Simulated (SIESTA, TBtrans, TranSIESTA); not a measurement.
# 1 layer of graphene between Cu(111) leads, 3.2 Å off each face (relaxed at zero bias, lead layers held): electron transport, first of a series, part 2 of 3

How does the conductance change along a series of junctions, the first being 1 layer of graphene between Cu(111) leads, 3.2 Å off each face (relaxed at zero bias, lead layers held)? The current runs along the third cell vector; the first and last atoms are layers of the leads.

SIESTA 5.4.2 and TBtrans 5.4.2; PBE, numerical atomic orbitals (DZP), PseudoDojo norm-conserving files converted to PSML; Green functions with half-infinite leads (the session's first sound run).

So far. Step 2 (Relaxing the channel): The path lists 2 of the run's 3 geometries; the energy of the last one is missing from the table. From the first geometry to the last the energy changes by -0.01000 eV. Step 3 (Bulk run of the lead): SIESTA lists orbital radii in bohr. The longest on the lead's atoms, 6.29 bohr, is 3.33 Å, so two such orbitals overlap up to 6.66 Å; the nearest atoms of layers two apart are 8.54 Å apart.

In doubt: a PseudoDojo file used here is known to give poor structures and forces, which bears on pressures, cells, forces and phonons.

### Step 4. The junction at zero bias, 15 atoms, case layers 1

This step: PBE, numerical atomic orbitals (DZP), PseudoDojo norm-conserving files converted to PSML; periodic run of the junction (SIESTA 5.4.2).

System of this step: 1 layer of graphene between Cu(111) leads, 3.2 Å off each face as built, then relaxed. The cell holds 15 atoms: 13 Cu and 2 C. Cell: a = 2.574 Å, b = 2.574 Å, c = 31.619 Å, α = 90.0°, β = 90.0°, γ = 60.0°. Regions: left electrode layer, 3 atoms (3 Cu); scattering region, 9 atoms (7 Cu and 2 C); right electrode layer, 3 atoms (3 Cu). The structure's axis is c.

The junction runs as a periodic cell, and its Hamiltonian is saved for the transmission.

Contents of DEV.fdf:

```
SystemLabel DEV
NumberOfAtoms 15
NumberOfSpecies 2
%block ChemicalSpeciesLabel
  1 29 Cu
  2 6 C
%endblock ChemicalSpeciesLabel
LatticeConstant 1.0 Ang
%block LatticeVectors
  2.573869 0.000000 0.000000
  1.286934 2.229036 0.000000
  0.000000 0.000000 31.618660
%endblock LatticeVectors
AtomicCoordinatesFormat Ang
%block AtomicCoordinatesAndAtomicSpecies
  0.000000 0.000000 1.050777 1
  1.286934 0.743012 3.152332 1
  2.573869 1.486024 5.253887 1
  0.000005 0.000003 7.363623 1
  1.287305 0.743226 9.428990 1
  2.573483 1.485801 11.544781 1
  2.573967 1.486079 14.756885 2
  -0.000096 -0.000054 14.756074 2
  2.573501 1.485812 17.974572 1
  0.000007 0.000004 20.088095 1
  1.287341 0.743247 22.156528 1
  2.573469 1.485793 24.261127 1
  0.000000 0.000000 26.364772 1
  1.286934 0.743012 28.466327 1
  2.573869 1.486024 30.567882 1
%endblock AtomicCoordinatesAndAtomicSpecies
XC.Functional GGA
XC.Authors PBE
PAO.BasisSize DZP
PAO.EnergyShift 0.01 Ry
PAO.SplitNorm 0.15
Mesh.Cutoff 300 Ry
ElectronicTemperature 300 K
Spin non-polarized
MaxSCFIterations 200
SCF.MustConverge true
SCF.DM.Tolerance 0.0001
SCF.H.Tolerance 0.001 eV
SCF.Mixer.Method Pulay
SCF.Mixer.Weight 0.05
SCF.Mixer.History 10
WriteMullikenPop 1
%block kgrid.MonkhorstPack
  10 0 0 0.0
  0 10 0 0.0
  0 0 2 0.0
%endblock kgrid.MonkhorstPack
%block TS.Elecs
  Left
  Right
%endblock TS.Elecs
%block TS.Elec.Left
  HS ELEC.TSHS
  DM-init bulk
  chemical-potential Left
  semi-inf-direction -A3
  electrode-position 1
  bulk true
  Eta 0.0001 eV
  Out-of-core true
  tbt.Out-of-core false
%endblock TS.Elec.Left
%block TS.Elec.Right
  HS ELEC.TSHS
  DM-init bulk
  chemical-potential Right
  semi-inf-direction +A3
  electrode-position end -1
  bulk true
  Eta 0.0001 eV
  Out-of-core true
  tbt.Out-of-core false
%endblock TS.Elec.Right
%block TS.ChemPots
  Left
  Right
%endblock TS.ChemPots
%block TS.ChemPot.Left
  mu V/2
  contour.eq
    begin
      C-Left
      T-Left
    end
%endblock TS.ChemPot.Left
%block TS.Contour.C-Left
  part circle
  from -130.0 eV + V/2 to -10 kT + V/2
  points 40
  method g-legendre
%endblock TS.Contour.C-Left
%block TS.Contour.T-Left
  part tail
  from prev to inf
  points 10
  method g-fermi
%endblock TS.Contour.T-Left
%block TS.ChemPot.Right
  mu -V/2
  contour.eq
    begin
      C-Right
      T-Right
    end
%endblock TS.ChemPot.Right
%block TS.Contour.C-Right
  part circle
  from -130.0 eV - V/2 to -10 kT - V/2
  points 40
  method g-legendre
%endblock TS.Contour.C-Right
%block TS.Contour.T-Right
  part tail
  from prev to inf
  points 10
  method g-fermi
%endblock TS.Contour.T-Right
TS.Elecs.Neglect.Principal true
TS.Contours.Eq.Pole 2.5 eV
%block TS.Contours.nEq
  neq
%endblock TS.Contours.nEq
%block TS.Contour.nEq.neq
  part line
  from -|V|/2 - 5 kT to |V|/2 + 5 kT
  delta 0.02 eV
  method mid-rule
%endblock TS.Contour.nEq.neq
Diag.ParallelOverK true
SaveElectrostaticPotential true
DM.UseSaveDM true
SolutionMethod diagon
TS.HS.Save true
```

Started as:

```console
> OMP_NUM_THREADS=1 mpirun -n 4 siesta DEV.fdf > s0.scf0.out
```

Log:

```text
[set-up: chosen lines alone; mixer, timer, moment and ruler lines and repeats of a warning are left out throughout]
                           *  WELCOME TO SIESTA  *
reinit: Reading from file DEV.fdf
reinit: System Label: DEV
Semicore shell(s) with  8 electrons included in the valence for Cu
# WARNING: This information might be incomplete!
siesta: System type = bulk
initatomlists: Number of atoms, orbitals, and projectors:     15   273   250
redata: Spin configuration                          = none
redata: Mesh Cutoff                                 =   300.0000 Ry
redata: Max. number of SCF Iter                     =      200
Total number of electrons:   255.000000
siesta: k-grid: Number of k-points = 116
Attempting to read DM from file... Failed...
InitMesh: MESH = 24 x 24 x 360 = 207360
InitMesh: Mesh cutoff (required, used) =   300.000   320.398 Ry
[...]
iscf     Eharris(eV)        E_KS(eV)     FreeEng(eV)     dDmax    Ef(eV) dHmax(eV)
   scf:    1   -63512.799632   -66107.110251   -66107.159753  2.722696  3.353464392.912530
   scf:    2    66135.251405   -26287.541238   -26287.573594 11.399264  5.802482**********
   scf:    3   -56912.791622   -66490.276826   -66490.306929 11.821103  2.219423357.082367
   scf:    4   -66576.080847   -67145.175695   -67145.207509  0.539809  1.729450127.768032
   scf:    5   -65686.835472   -66767.070835   -66767.103731  0.338209  1.480838282.649654
   scf:    6   -67346.811848   -67282.620339   -67282.637569  0.237708  0.999737 61.255060
   scf:    7   -67342.533349   -67337.051312   -67337.067052  0.250777  0.383551 32.068785
   scf:    8   -67349.221149   -67350.734681   -67350.750720  0.209860 -0.086115 45.164103
   scf:    9   -67388.090831   -67377.287250   -67377.298819  0.481620 -1.287600 32.206020
   scf:   10   -67377.396995   -67377.342178   -67377.353736  0.000139 -1.287737 32.071568
   scf:   11   -67378.765880   -67383.508794   -67383.518009  0.056907 -1.338664  9.949055
   scf:   12   -67383.002757   -67383.271599   -67383.281082  0.005572 -1.338316 11.949639
   scf:   13   -67384.409041   -67383.961177   -67383.970963  0.038425 -1.317836  6.933518
   scf:   14   -67384.366395   -67384.261355   -67384.271426  0.012055 -1.320151  1.492679
   scf:   15   -67384.243124   -67384.256677   -67384.266457  0.003727 -1.325369  2.100679
   scf:   16   -67384.256008   -67384.285257   -67384.295846  0.012003 -1.334040  0.863175
   scf:   17   -67384.291589   -67384.290657   -67384.300708  0.002295 -1.337349  0.417069
   scf:   18   -67384.055327   -67384.213722   -67384.225857  0.014791 -1.355861  3.455710
   scf:   19   -67384.307269   -67384.267568   -67384.279377  0.008500 -1.371325  2.029447
   scf:   20   -67384.229767   -67384.249812   -67384.261932  0.005635 -1.380306  2.610411
   scf:   21   -67384.288974   -67384.296061   -67384.306801  0.007967 -1.380832  0.253980
   scf:   22   -67384.292972   -67384.294794   -67384.305325  0.001673 -1.384042  0.552328
   scf:   23   -67384.297171   -67384.296501   -67384.307330  0.004064 -1.386753  0.160907
   scf:   24   -67384.296442   -67384.296576   -67384.307522  0.000803 -1.387404  0.021844
   scf:   25   -67384.296633   -67384.296611   -67384.307559  0.001942 -1.390208  0.032127
   scf:   26   -67384.296705   -67384.296662   -67384.307583  0.000395 -1.391852  0.025560
   scf:   27   -67384.296726   -67384.296699   -67384.307589  0.000428 -1.393331  0.017969
   scf:   28   -67384.296632   -67384.296672   -67384.307586  0.000130 -1.393129  0.029151
   scf:   29   -67384.296729   -67384.296705   -67384.307592  0.000167 -1.393536  0.009673
   scf:   30   -67384.296717   -67384.296711   -67384.307595  0.000193 -1.393467  0.003433
   scf:   31   -67384.296717   -67384.296714   -67384.307595  0.000158 -1.393805  0.003282
   scf:   32   -67384.296731   -67384.296723   -67384.307596  0.000185 -1.393642  0.002878
   scf:   33   -67384.296723   -67384.296723   -67384.307596  0.000044 -1.393573  0.001057
   scf:   34   -67384.296726   -67384.296725   -67384.307596  0.000050 -1.393496  0.000484
SCF Convergence by DM+H criterion
max |DM_out - DM_in|         :     0.0000499695
max |H_out - H_in|      (eV) :     0.0004840932
SCF cycle converged after 34 iterations
[...]
siesta: E_KS(eV) =           -67384.2967
[...]
Max    0.154509    constrained
[...]
siesta: Final energy (eV):
siesta:  Band Struct. =   -9248.629296
siesta:       Kinetic =   30967.759762
siesta:       Hartree =   50231.593136
siesta:         Edftu =       0.000000
siesta:       Eso     =       0.000000
siesta:    Ext. field =       0.000000
siesta:         Exch. =   -7934.072588
siesta:         Corr. =    -424.762597
siesta:     Bulk bias =       0.000000
siesta:   Exch.-corr. =   -8358.835186
siesta:  Ion-electron = -132029.877637
siesta:       Ion-ion =   -8194.936800
siesta:       Ekinion =       0.000000
siesta: D3 dispersion =       0.000000
siesta:         Total =  -67384.296725
siesta:         Fermi =      -1.393496
siesta: Atomic forces (eV/Ang):
siesta:      1    0.000013    0.000007   -0.009086
siesta:      2   -0.000018   -0.000010   -0.002853
siesta:      3   -0.000032   -0.000017    0.014557
siesta:      4    0.000224    0.000129   -0.034362
siesta:      5   -0.000666   -0.000385    0.112765
siesta:      6    0.000248    0.000144   -0.152652
siesta:      7   -0.008373   -0.004703   -0.011623
siesta:      8    0.008326    0.004675    0.003083
siesta:      9    0.000516    0.000298    0.154509
siesta:     10    0.000144    0.000083   -0.094006
siesta:     11   -0.000182   -0.000106    0.011227
siesta:     12    0.000211    0.000123   -0.003978
siesta:     13   -0.000078   -0.000045   -0.000755
siesta:     14    0.000011    0.000006    0.010626
siesta:     15    0.000005    0.000004    0.003868
siesta: ----------------------------------------
siesta:    Tot    0.000350    0.000204    0.001321
[...]
WARNING: BASIS_ENTHALPY and BASIS_HARRIS_ENTHALPY files are deprecated. They will be removed in future releases.
[...]
Mulliken Atomic Populations:
Atom #   charge [q] valence [e]  Species
     1     0.000465   18.999535  Cu
     2    -0.000096   19.000096  Cu
     3     0.001699   18.998301  Cu
     4    -0.007282   19.007282  Cu
     5    -0.053954   19.053954  Cu
     6     0.013012   18.986988  Cu
     7     0.033950    3.966050  C
     8     0.058558    3.941442  C
     9     0.004060   18.995940  Cu
    10    -0.045042   19.045042  Cu
    11    -0.006072   19.006072  Cu
    12     0.000847   18.999153  Cu
    13     0.000380   18.999620  Cu
    14     0.000424   18.999576  Cu
    15    -0.000948   19.000948  Cu
--------------------
 Total     0.000000
[...]
Job completed
Job completed
```

Run time: 1.7 min. Hardware: 4 MPI ranks of Arm Neoverse V1, shared host; peak memory 0.83 GiB.

Numbers from this step:

```
free energy  : -67384.3076 eV
Fermi energy : -1.393 eV
orbitals     : 273
lead step    : 0.001368 eV
```

This run is periodic; the leads' self-energies come in only at the next step. Counted from each run's Fermi level, the end layer's on-site energies lie 0.0014 eV from those of the bulk electrode, a small step on average.

### Step 5. T(E) at 0 V, 15 atoms, case layers 1

This step: PBE, numerical atomic orbitals (DZP), PseudoDojo norm-conserving files converted to PSML; Hamiltonian of the periodic cell between leads' self-energies (TBtrans 5.4.2).

With the Hamiltonian fixed, the transmission follows on an energy grid along the real axis; no further self-consistency is needed.

Contents of TBT.fdf:

```
TS.Voltage 0 eV
TBT.HS DEV.TSHS
%block TBT.k
  20 0 0 0.0
  0 20 0 0.0
  0 0 1 0.0
%endblock TBT.k
%block TBT.Contour.line
  from -1.02 eV to 1.02 eV
  delta 0.04 eV
  method mid-rule
%endblock TBT.Contour.line
TBT.T.Bulk true
TBT.DOS.Gf true
TBT.T.Eig 0
TBT.Elecs.Eta 0.0001 eV
%include DEV.fdf
```

Started as:

```console
> OMP_NUM_THREADS=1 mpirun -n 4 tbtrans TBT.fdf > s0.tbt0.out
```

Log:

```text
[set-up: chosen lines alone; mixer, timer, moment and ruler lines and repeats of a warning are left out throughout]
                           *  WELCOME TO TBtrans  *
reinit: Reading from file TBT.fdf
reinit: System Label: DEV
tbt: Number of transport k-points = 202
tbt: Electronic temperature (reference)             =  300.0000 K
tbt: No applied bias
tbt:           >> Electrodes <<
tbt: >> Left
tbt:   Chemical shift                               =    0.000000 eV
tbt:   Electronic temperature                       =  300.000000 K
tbt:   Electrode self-energy imaginary Eta          =  0.1000E-03 eV
tbt: >> Right
tbt:   Chemical shift                               =    0.000000 eV
tbt:   Electronic temperature                       =  300.000000 K
tbt:   Electrode self-energy imaginary Eta          =  0.1000E-03 eV
ts:              >> TBtrans contour <<
 Left principal cell is perfect!
 Right principal cell is perfect!
Region (9): [A]-device
  [ 4 -- 12 ]
  [ 1 -- 3 ]
  [ 4 -- 6 ]
  [ 13 -- 15 ]
  [ 10 -- 12 ]
Region (4): [TRI] device region
tbt: [memory] sum of electrode and sparse: 4.707 MB
tbt: Estimated file size of DEV.TBT.nc: 10.857 MB
[...]
Currents (ensure entire Fermi function window):
Left -> Right, V [V] / I [A]:  0.00000     V /  0.00000     A
Left -> Right, V [V] / P [W]:  0.00000     V /  0.00000     W
```

It took 60 s on 4 MPI ranks; peak memory 0.23 GiB.

Numbers from this step:

```
transmission at the Fermi level : 0.04117
open channels of the lead       : 0.8022
conductance                     : 0.04125 G₀
conductance per area            : 5.57e13 S/m²
```

One spin. The transmission by energy, zero at the Fermi level:

| energy (eV) | transmission |
| --- | --- |
| -1.000 | 0.0337 |
| -0.920 | 0.0340 |
| -0.800 | 0.0345 |
| -0.720 | 0.0350 |
| -0.600 | 0.0352 |
| -0.520 | 0.0352 |
| -0.440 | 0.0362 |
| -0.320 | 0.0380 |
| -0.240 | 0.0393 |
| -0.160 | 0.0403 |
| -0.040 | 0.0402 |
| 0.000 | 0.0412 |
| 0.040 | 0.0421 |
| 0.160 | 0.0437 |
| 0.240 | 0.0486 |
| 0.320 | 0.0561 |
| 0.440 | 0.0818 |
| 0.520 | 0.111 |
| 0.600 | 0.112 |
| 0.680 | 0.127 |
| 0.720 | 0.122 |
| 0.800 | 0.129 |
| 0.840 | 0.131 |
| 0.920 | 0.112 |
| 1.000 | 0.116 |

At the mean Fermi level; k in fractions of b1, b2. Transmission by k, the first 40 of 202 rows:

| k1 | k2 | weight | t |
| --- | --- | --- | --- |
| -0.45 | -1.98e-17 | 0.005 | 0.01194 |
| -0.4 | 3.68e-18 | 0.005 | 0.01719 |
| -0.35 | -1.00e-17 | 0.005 | 0.03211 |
| -0.3 | -6.07e-18 | 0.005 | 0.04351 |
| -0.25 | -3.05e-18 | 0.005 | 0.06169 |
| -0.2 | 1.84e-18 | 0.005 | 0.09559 |
| -0.15 | -3.04e-18 | 0.005 | 0.1636 |
| -0.1 | 9.21e-19 | 0.005 | 0.2366 |
| -0.05 | 4.61e-19 | 0.005 | 1.38e-8 |
| 0 | 0 | 0.0025 | 8.43e-8 |
| 0.5 | 6.10e-18 | 0.0025 | 0.07364 |
| -0.45 | 0.05 | 0.005 | 0.04303 |
| -0.4 | 0.05 | 0.005 | 0.003354 |
| -0.35 | 0.05 | 0.005 | 0.02596 |
| -0.3 | 0.05 | 0.005 | 0.03705 |
| -0.25 | 0.05 | 0.005 | 0.04998 |
| -0.2 | 0.05 | 0.005 | 0.07291 |
| -0.15 | 0.05 | 0.005 | 0.1163 |
| -0.1 | 0.05 | 0.005 | 0.2012 |
| -0.05 | 0.05 | 0.005 | 7.77e-6 |
| 0 | 0.05 | 0.005 | 1.38e-8 |
| 0.05 | 0.05 | 0.005 | 1.38e-8 |
| 0.1 | 0.05 | 0.005 | 7.79e-6 |
| 0.15 | 0.05 | 0.005 | 0.2012 |
| 0.2 | 0.05 | 0.005 | 0.1164 |
| 0.25 | 0.05 | 0.005 | 0.07291 |
| 0.3 | 0.05 | 0.005 | 0.04998 |
| 0.35 | 0.05 | 0.005 | 0.03706 |
| 0.4 | 0.05 | 0.005 | 0.02596 |
| 0.45 | 0.05 | 0.005 | 0.003344 |
| 0.5 | 0.05 | 0.005 | 0.04303 |
| -0.45 | 0.1 | 0.005 | 0.01059 |
| -0.4 | 0.1 | 0.005 | 0.009277 |
| -0.35 | 0.1 | 0.005 | 0.01407 |
| -0.3 | 0.1 | 0.005 | 0.03154 |
| -0.25 | 0.1 | 0.005 | 0.04073 |
| -0.2 | 0.1 | 0.005 | 0.05471 |
| -0.15 | 0.1 | 0.005 | 0.07982 |
| -0.1 | 0.1 | 0.005 | 0.1251 |
| -0.05 | 0.1 | 0.005 | 0.2012 |

Mulliken DOS an atom, one spin over height of the atomic layer and energy from the Fermi level.

Ten even steps from '_' (0.004 states/eV) to '@' (0.287 states/eV), each cell a mean:
```
====++..++==----
====++--++====--
++==++++++==++--
++==++==++++**++
**==++--++==****
==--++--++--====
==--++..++--====
----++__++------
----++__++----==
--==++__++==--==
====++__++======
==++++__**++++--
******__******==
##**++__++**%%%%
++==++__++==++++
====++__++======
====++__++======
====++__++======
==++**__**++==++
####**__**####==
@@##++__**##@@@@
++++++__++==**++
```
Columns: height of the atomic layer (Å) from 7.36 to 24.3 (not evenly spaced); rows upwards: energy from the Fermi level (eV) from -1 to 1.

One spin. Open channels of the lead against energy, zero at the Fermi level:

energy (eV), open channels of the lead and a bar from the least value:
```
   -1.000      0.617 
   -0.920      0.652 ####
   -0.880      0.682 #######
   -0.800      0.682 #######
   -0.720      0.712 ###########
   -0.640      0.712 ###########
   -0.600      0.712 ###########
   -0.520      0.697 #########
   -0.440      0.727 #############
   -0.360      0.727 #############
   -0.320      0.757 ################
   -0.240      0.802 #####################
   -0.160      0.802 #####################
   -0.120      0.802 #####################
   -0.040      0.802 #####################
    0.000      0.802 #####################
    0.040      0.802 #####################
    0.120      0.802 #####################
    0.160      0.787 ####################
    0.240      0.787 ####################
    0.320      0.787 ####################
    0.360      0.787 ####################
    0.440      0.817 #######################
    0.520      0.817 #######################
    0.600      0.877 ##############################
    0.640      0.847 ###########################
    0.720      0.847 ###########################
    0.800      0.847 ###########################
    0.880      0.847 ###########################
    0.920      0.847 ###########################
    1.000      0.832 #########################
```

One spin; device region. Table of density of states, device by energy, zero at the Fermi level; read off at these points:

| energy (eV) | density of states, device (states/eV) |
| --- | --- |
| -1.000 | 1.06 |
| -0.920 | 1.26 |
| -0.840 | 1.75 |
| -0.800 | 1.46 |
| -0.720 | 1.17 |
| -0.600 | 0.997 |
| -0.520 | 0.931 |
| -0.440 | 0.963 |
| -0.320 | 1.06 |
| -0.240 | 1.51 |
| -0.160 | 1.31 |
| -0.040 | 1.08 |
| 0.000 | 1.05 |
| 0.040 | 1.02 |
| 0.160 | 0.933 |
| 0.240 | 0.900 |
| 0.320 | 0.880 |
| 0.440 | 1.12 |
| 0.480 | 1.17 |
| 0.520 | 1.11 |
| 0.600 | 1.49 |
| 0.640 | 1.53 |
| 0.720 | 1.32 |
| 0.800 | 1.35 |
| 0.920 | 1.07 |
| 1.000 | 0.996 |

The conductance is 0.0412 G0. By hand: With G0 = 2e²/h = 77.48 µS, G = 0.0412 × 77.48 µS = 3.20 µS, a resistance of 313 kΩ a cell. Per area that is a resistance of 0.0180 Ω µm², or 17.0 fΩ m² once the contact resistance of the lead's 0.8022 channels (thermal mean) is taken off. The largest transmission lies at k = (0.00, 0.10), 0.24.

### Step 6. Self-consistent junction, 0 V, 18 atoms, case layers 2

This step: PBE, numerical atomic orbitals (DZP), PseudoDojo norm-conserving files converted to PSML; periodic run of the junction (SIESTA 5.4.2).

System of this step: 2 layers of graphene between Cu(111) leads, 3.2 Å off each face as built, then relaxed. The cell holds 18 atoms: 14 Cu and 4 C. Cell: a = 2.574 Å, b = 2.574 Å, c = 37.050 Å, α = 90.0°, β = 90.0°, γ = 60.0°. Regions: left electrode layer, 3 atoms (3 Cu); scattering region, 12 atoms (8 Cu and 4 C); right electrode layer, 3 atoms (3 Cu). The structure's axis is c.

Changed here: layers 2.

DEV.fdf, as its differences from that of step 4:

```diff
@@ -1,3 +1,3 @@
 SystemLabel DEV
-NumberOfAtoms 15
+NumberOfAtoms 18
 NumberOfSpecies 2
@@ -11,3 +11,3 @@
   1.286934 2.229036 0.000000
-  0.000000 0.000000 31.618660
+  0.000000 0.000000 37.050215
 %endblock LatticeVectors
@@ -18,14 +18,17 @@
   2.573869 1.486024 5.253887 1
-  0.000005 0.000003 7.363623 1
-  1.287305 0.743226 9.428990 1
-  2.573483 1.485801 11.544781 1
-  2.573967 1.486079 14.756885 2
-  -0.000096 -0.000054 14.756074 2
-  2.573501 1.485812 17.974572 1
-  0.000007 0.000004 20.088095 1
-  1.287341 0.743247 22.156528 1
-  2.573469 1.485793 24.261127 1
-  0.000000 0.000000 26.364772 1
-  1.286934 0.743012 28.466327 1
-  2.573869 1.486024 30.567882 1
+  0.000009 0.000005 7.361797 1
+  1.287299 0.743223 9.431358 1
+  2.573503 1.485813 11.543109 1
+  2.573632 1.485890 14.748882 2
+  0.000236 0.000133 14.746337 2
+  1.286709 0.742877 18.096857 2
+  2.574094 1.486159 18.098657 2
+  1.287296 0.743221 21.298597 1
+  2.573509 1.485816 23.415775 1
+  -0.000004 -0.000003 25.485763 1
+  1.287306 0.743227 27.593610 1
+  2.573491 1.485806 29.699456 1
+  0.000000 0.000000 31.796327 1
+  1.286934 0.743012 33.897882 1
+  2.573869 1.486024 35.999437 1
 %endblock AtomicCoordinatesAndAtomicSpecies
```

Started as:

```console
> OMP_NUM_THREADS=1 mpirun -n 4 siesta DEV.fdf > s1.scf0.out
```

Log:

```text
[...]
initatomlists: Number of atoms, orbitals, and projectors:     18   318   284
siesta: k-grid: Number of k-points = 116
Attempting to read DM from file... Failed...
InitMesh: MESH = 24 x 24 x 400 = 230400
[...]
iscf     Eharris(eV)        E_KS(eV)     FreeEng(eV)     dDmax    Ef(eV) dHmax(eV)
[...]
scf:   43   -72869.792639   -72869.792673   -72869.803587  0.000097 -1.618041  0.017661
   scf:   44   -72869.792700   -72869.792687   -72869.803589  0.000066 -1.618021  0.001444
   scf:   45   -72869.792686   -72869.792687   -72869.803589  0.000011 -1.618045  0.001339
   scf:   46   -72869.792689   -72869.792688   -72869.803589  0.000014 -1.618037  0.000526
[...]
SCF Convergence by DM+H criterion
max |DM_out - DM_in|         :     0.0000143717
max |H_out - H_in|      (eV) :     0.0005258295
SCF cycle converged after 46 iterations
siesta:         Total =  -72869.792688
siesta:         Fermi =      -1.618037
Job completed
```

Elapsed: 3.3 min, on 4 MPI ranks; peak memory 0.87 GiB.

This step gave:

```yaml
free_energy: -72869.8036 eV
fermi_energy: -1.618 eV
orbitals: 318
lead_step: -0.006502 eV
```

Counted from each run's Fermi level, the end layer's on-site energies lie 0.0065 eV from those of the bulk electrode, a small step on average.

(Continued in part 3 of 3.)

[Logs are printed without paths, hosts, clocks, repeated set-up lines and the standing remarks that a program may print on its own settings, such as how far it seeks lower states.]

[Hosts, paths, dates, database ids (printed as entryN), source tags and the programs' standing remarks are cut or masked in the printed files.]

[The hand estimate by Mott's formula is printed only where it lies within 25 % of the full integral.]
